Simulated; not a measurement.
## 1T-PtS2 3 layers, AA: gap against applied field, fitted and tested on a withheld row

System: 1T-PtS2 3 layers, AA, 6 S and 3 Pt in the cell. Cell as run: a = 3.568, b = 3.568, c = 29.912 Å, angles 90.0, 90.0, 120.0°, 9 atoms. From the study “3-layer 1T-PtS2 (AA) in a perpendicular field”.

Method: plane-wave DFT, PBE-D3(BJ), built-in PAW; response to a field along the normal, atoms held. The program's warnings: xc potential rough in thin density. Semilocal functionals give gaps that are too small, and excitons are not included. Spin-orbit coupling is left out, which matters for the bands of elements this heavy.

The smaller of the gaps on the path and on the k-mesh, counted as 0 under 0.03 eV.

Results; the value marked ? is withheld:

| applied field (V/Å) | gap (eV) |
| --- | --- |
| -0.1 | 0.5690 |
| 0 | ? |
| 0.1 | 0.5690 |
| 0.2 | 0.5650 |
| 0.3 | 0.5583 |

Q: Choose a law, fit it, and give the withheld gap (applied field = 0 V/Å).

**Law.** A field shifts band edges to first order where they sit on different layers and to second order through mixing, so the gap is fitted as a parabola in the field. In symbols, E_g = c0 + c1 F + c2 F², with gap in eV.

**Fit.** Least squares on 4 rows gives c0 = 0.570341, c1 = 3.1818e-5 and c2 = -0.133864.

| applied field (V/Å) | computed | fit | computed − fit |
| --- | --- | --- | --- |
| -0.1 | 0.5690 | 0.56900 | 0.00000 |
| 0.1 | 0.5690 | 0.56901 | -0.00001 |
| 0.2 | 0.5650 | 0.56499 | 0.00001 |
| 0.3 | 0.5583 | 0.55830 | 0.00000 |

The linear term is 3.2e-5 eV per V/Å and the quadratic one -0.134 eV per (V/Å)².

**Prediction.** At applied field = 0 V/Å the law predicts 0.57034 eV. The computed value is 0.5704 eV, within one unit of its last digit of the prediction. The row lies between fitted rows, so this is an interpolation.

Wall times in the study that this comes from, which may hold more runs than are used here (PBE-D3(BJ), PtS2, 9 atoms, k-mesh 18×18×1, cutoff 420 eV), all on 4 threads of AMD EPYC (Zen 3), shared host:

| run | runs | wall time |
| --- | --- | --- |
| SCF, bands and DOS | 1 | 58 s |
| SCF and bands | 4 | 61 to 64 s each |

[Hosts, paths, dates, database ids (printed as entryN), source tags and the programs' standing remarks are cut or masked in the printed files.]

[Maps of the electrostatic potential energy from the program leave out the sawtooth potential of an applied field or a dipole correction, so their vacuum need not be flat; planar profiles and work functions include it.]
